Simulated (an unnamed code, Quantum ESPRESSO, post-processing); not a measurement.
Entries from a set of simulations; values are calculated unless marked as measured.

```
! title: Pt chain with one bond drawn out by 1.0 Å: ballistic transmission
! method: plane-wave DFT, PBE, GBRV ultrasoft pseudopotentials (and 3 further levels or steps)
! program: Quantum ESPRESSO 7.5, the unnamed code and post-processing
! settings of one run: cutoff 34 Ry, smearing, Marzari-Vanderbilt smearing, smearing width 0.01 Ry, SCF threshold 1.00e-7 Ry, gbrv-pbe-1.5 potentials, 1×1×3 k-mesh, mpi ranks 4, pools 1, omp threads 1
! notes: The program’s warnings: large negative density. The geometry is as built, not relaxed, and the leads are short. The chain ran without spin polarisation; chains of d metals can be magnetic. Spin-orbit coupling is left out; depending on the atoms that carry the levels of interest, it can split and shift them by tenths of an eV to an eV or more.
! conductance from T at the Fermi level, a cell (G₀ = 2e²/h): 1.71 G₀
! lead channels per spin: 4.00
! the same conductance by the unnamed code: 1.55 G₀
CELL_PARAMETERS angstrom
7.50000 0.00000 0.00000
0.00000 7.50000 0.00000
0.00000 0.00000 34.60000
ATOMIC_POSITIONS crystal
Pt 0.50000 0.50000 0.00000
Pt 0.50000 0.50000 0.06936
Pt 0.50000 0.50000 0.13873
Pt 0.50000 0.50000 0.20809
Pt 0.50000 0.50000 0.27746
Pt 0.50000 0.50000 0.34682
Pt 0.50000 0.50000 0.41618
Pt 0.50000 0.50000 0.51445
Pt 0.50000 0.50000 0.58382
Pt 0.50000 0.50000 0.65318
Pt 0.50000 0.50000 0.72254
Pt 0.50000 0.50000 0.79191
Pt 0.50000 0.50000 0.86127
Pt 0.50000 0.50000 0.93064
```

Measured cost of this study's runs, whether or not they are used above (PBE, Pt, 14 atoms), on shared hosts:

| program | run | k-mesh | cutoff | hardware | wall time |
| --- | --- | --- | --- | --- | --- |
| unnamed code | SCF and transmission | 1×1×4 | 420 eV | 4 threads of Arm Neoverse V1 | 56 s |

Each time is that of one step. Some steps read the files of earlier runs, which need not all be listed here.

[Logs are printed without paths, hosts, clocks, repeated set-up lines and the standing remarks that a program may print on its own settings, such as how far it seeks lower states.]

[Hosts, paths, dates, database ids (printed as entryN), source tags and the programs' standing remarks are cut or masked in the printed files.]

[Maps of the electrostatic potential energy from the unnamed code leave out the sawtooth potential of an applied field or a dipole correction, so their vacuum need not be flat; planar profiles and work functions include it.]
